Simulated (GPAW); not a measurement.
# ZrS2 (1T monolayer): changed settings of a GW run in GPAW

A base run on ZrS2 (1T monolayer), then changed inputs.

Program: GPAW 26.7.0. Level of theory: LDA and many-body steps on it, plane waves. Results are calculated unless marked as measured.

### 1. The structure

The cell holds 3 atoms: 1 Zr and 2 S. Its edges and angles: a = 3.596 Å, b = 3.596 Å, c = 14.300 Å, α = 90.0°, β = 90.0°, γ = 120.0°. Vacuum lies along c.

Coordinates:

```xyz
3
Lattice="3.5958 0.0000 0.0000 -1.7979 3.1140 0.0000 0.0000 0.0000 14.3000" Properties=species:S:1:pos:R:3
Zr    0.0000    0.0000    7.1500
S     0.0000    2.0760    8.5900
S     1.7979    1.0380    5.7100
```

The structure was relaxed with LDA. The runs that relaxed it are not among those shown.

### 2. Base

This step: GPAW 26.7.0; G0W0 on LDA, plane waves, PAW.

G0W0 replaces the xc potential by the self-energy, built once from these orbitals. Only a window of levels is corrected, while the sums run over the empty bands that the input names.

run.py

```python
import json
import numpy as np
from gpaw.mpi import world
from gpaw.response.g0w0 import G0W0

gw = G0W0('full.gpw',
    filename='gw',
    kpts=[0, 18],
    bands=(10, 14),
    ecut=30,
    nbands=59,
    truncation='2D',
    integrate_gamma='sphere',
    q0_correction=True,
    frequencies={'type': 'nonlinear', 'domega0': 0.15, 'omega2': 15.0},
    eta=0.1,
    nblocksmax=True)
gw.calculate()
res = {mode: {k: v for k, v in r.items() if k != 'sigma_eskwn'}
       for mode, r in gw.all_results.items()}

if world.rank == 0:
    with open('result.json', 'w') as f:
        json.dump(res, f, default=lambda x: x.tolist())
```

The run is started by

```
$ mpirun -n 16 gpaw python run.py
```

Numbers of over 12 decimals in the logs are rounded to 6 here.

What it wrote:

```text
Using integrator: PointIntegrator
NonLinearFrequencyDescriptor(from 0.000 to 75.270 eV, 164 points)
Nonperiodic BCs:  [False False  True]
Using integrator: PointIntegrator
NonLinearFrequencyDescriptor(from 0.000 to 75.270 eV, 164 points)
Nonperiodic BCs:  [False False  True]
Applying analytical 2D correction to W:
    Evaluating Gamma point contribution to W on a 13x13x1 grid
  ___  _ _ _
 |   || | | |
 | | || | | |
 |__ ||_____|
 |___|

BZ k-points: Symmetries present (total): 12

  [... matrices ...]
144 k-points: 12 x 12 x 1 Monkhorst-Pack grid + [1/24,1/24,0.000000]
19 k-points in the irreducible part of the Brillouin zone
       k-points in crystal coordinates                weights
   0:    -0.00000000   -0.00000000    0.00000000          1/144
   1:     0.08333333   -0.00000000    0.00000000          6/144
   2:     0.16666667   -0.08333333    0.00000000          6/144
   3:     0.16666667   -0.00000000    0.00000000          6/144
   4:     0.25000000   -0.08333333    0.00000000         12/144
   5:     0.25000000   -0.00000000    0.00000000          6/144
   6:     0.33333333   -0.16666667    0.00000000          6/144
   7:     0.33333333   -0.08333333    0.00000000         12/144
   8:     0.33333333   -0.00000000    0.00000000          6/144
   9:     0.33333333    0.33333333    0.00000000          2/144
          ...
  18:     0.50000000    0.50000000    0.00000000          3/144

Distributing spins, k-points and bands (1 x 2 x 4) over 2 processes
Number of blocks: 8

Quasi particle states:
k-points (IBZ indices): [0, 18]
Band range: (10, 14)
  [... matrices ...]
Computational parameters:
Plane wave cut-off: 30 eV
Number of bands: 59
Coulomb cutoff: 2D
Broadening: 0.1 eV

fxc modes: GW
Kernel: RPA
Using full-frequency real axis integration
Summing all q:

Calculating screened Coulomb potential
2D Coulomb truncation
NonLinearFrequencyDescriptor(from 0.000 to 75.270 eV, 164 points)
Removing empty qpoint cache files...

Calculating chi0 body with:
    Ground state adapter containing:
    Number of spins: 1
    Number of kpoints: 144
    Number of irreducible kpoints: 19
    Number of completely occupied states: 12
    Number of partially occupied states: 12
    Occupied states memory: 4.15283203125 M / cpu

    Linear response parametrization:
    q_c: [-2.0816681711721685e-17, -2.0816681711721685e-17, 0.0]
    Number of frequency points: 164
    Planewave cutoff: 30.0
    Number of bands: 59
    Number of planewaves: 67
    Broadening (eta): 0.1
    comm.size: 16
    kncomm.size: 2
    blockcomm.size: 8

    Memory estimate of potentially large arrays:
        chi0_wGG: 1.404182 M / cpu
Integrating chi0 body.

Symmetries of q_c:
    Direct symmetries (Uq -> q): 12
    Indirect symmetries (TUq -> q): 0
In total 12 allowed symmetries.

  [... matrices ...]
19 groups of equivalent kpoints. 86.805556% reduction.

Integral kind: spectral function
Integrating chi0 head and wings.

Symmetries of q_c:
    Direct symmetries (Uq -> q): 12
    Indirect symmetries (TUq -> q): 0
In total 12 allowed symmetries.

  [... matrices ...]
19 groups of equivalent kpoints. 86.805556% reduction.

Integral kind: spectral function wings

Calculating chi0 body with:
    Ground state adapter containing:
    Number of spins: 1
    Number of kpoints: 144
    Number of irreducible kpoints: 19
    Number of completely occupied states: 12
    Number of partially occupied states: 12
[... the further q-points ...]

Results:
f:      Occupation numbers
eps:     KS-eigenvalues [eV]
vxc:     KS vxc [eV]
exx:     Exact exchange [eV]
sigma:   Self-energies [eV]
dsigma:  Self-energy derivatives
Z:       Renormalization factors
qp:      QP-energies [eV]

k-point 0 (0): (-0.000, -0.000, 0.000)                GW
band       f     eps     vxc     exx   sigma  dsigma       Z      qp
                                                                   GW
  10   1.000  -1.698 -16.191 -18.036   2.061  -0.350   0.740  -1.538
  11   1.000  -1.698 -16.191 -18.036   2.061  -0.350   0.740  -1.538
  12   0.000  -0.136 -16.321 -10.656  -3.182  -0.351   0.740   1.702
  13   0.000  -0.136 -16.321 -10.656  -3.182  -0.351   0.740   1.702

k-point 1 (18): (0.500, 0.500, 0.000)                GW
band       f     eps     vxc     exx   sigma  dsigma       Z      qp
                                                                   GW
  10   1.000  -2.964 -14.924 -17.722   2.681  -0.414   0.707  -3.047
  11   1.000  -2.656 -15.732 -18.222   2.512  -0.376   0.727  -2.640
  12   0.000  -0.749 -15.087 -10.342  -2.638  -0.349   0.741   0.813
  13   0.000   1.773 -18.404 -11.268  -4.218  -0.409   0.710   3.844
```

Wall time 87 s (16 MPI ranks of Arm Neoverse V2, shared host); peak memory 6.2 GiB.

Numbers from this step:

```yaml
g0w0_gap_on_the_points_computed: 2.351 eV
least_direct_g0w0_gap_on_the_computed_points: 3.240 eV
z_at_the_valence_top: 0.7405
z_at_the_conduction_bottom: 0.7412
starting_gap_on_the_mesh: 0.9490 eV
k_of_the_valence_top: 0, 0, 0
k_of_the_conduction_bottom: 0.5, 0.5, 0
```

The gap on the mesh goes from 0.95 eV to 2.35 eV, a correction of +1.40 eV.

### 3. More bands than the file holds

run.py, as its differences from that of step 2:

```diff
@@ -9,4 +9,4 @@
     bands=(10, 14),
-    ecut=30,
-    nbands=59,
+    ecut=40,
+    nbands=1119,
     truncation='2D',
```

The run is started by

```
$ mpirun -n 16 gpaw python run.py
```

What it wrote:

```text

--- the script ended with ---
AssertionError: (1119, 373)
```

It took 13 s on 16 MPI ranks; peak memory 2.9 GiB.

The run stopped with an error after 13 s.

The fault put into this input: more bands than the file holds.

### 4. The runs together

Times are wall times on 16 MPI ranks of Arm Neoverse V2, shared host, good to a factor of about two.

```csv
run,mesh,bands,screening cutoff (eV),DFT gap (eV),gap on the mesh (eV),direct (eV),time
base,12×12×1,59,30,0.949,2.351,3.240,87 s
```

### 5. Outcome

| Property | Result |
| --- | --- |
| base | 2.351 eV |
| known limits | not at the basis limit; no spin-orbit coupling |

Bands and cutoff are finite, so the gap is not at the basis limit. The miss can reach some tenths of an eV and take either sign; the mesh is an error of its own. These stock PAW sets were not made for GW. In the G0W0 run levels were corrected at 2 k points alone, so a gap called «on the mesh» is the least over those, and an edge elsewhere would be missed. Mesh or cutoff lie under what a gap needs, so these runs test behaviour and cost; their gaps are not to be quoted. The many-body steps are scalar-relativistic: spin-orbit coupling is not in them.

[Paths, hosts, dates, memory and timing lines, banners, echoed tables and standing remarks are left out of the program output.]

[Logs are printed without paths, hosts, clocks, repeated set-up lines and the standing remarks that a program may print on its own settings, such as how far it seeks lower states.]

[Runs of the session that timed out or met a known fault of the program may be left out.]

[Hosts, paths, dates, database ids (printed as entryN), source tags and the programs' standing remarks are cut or masked in the printed files.]
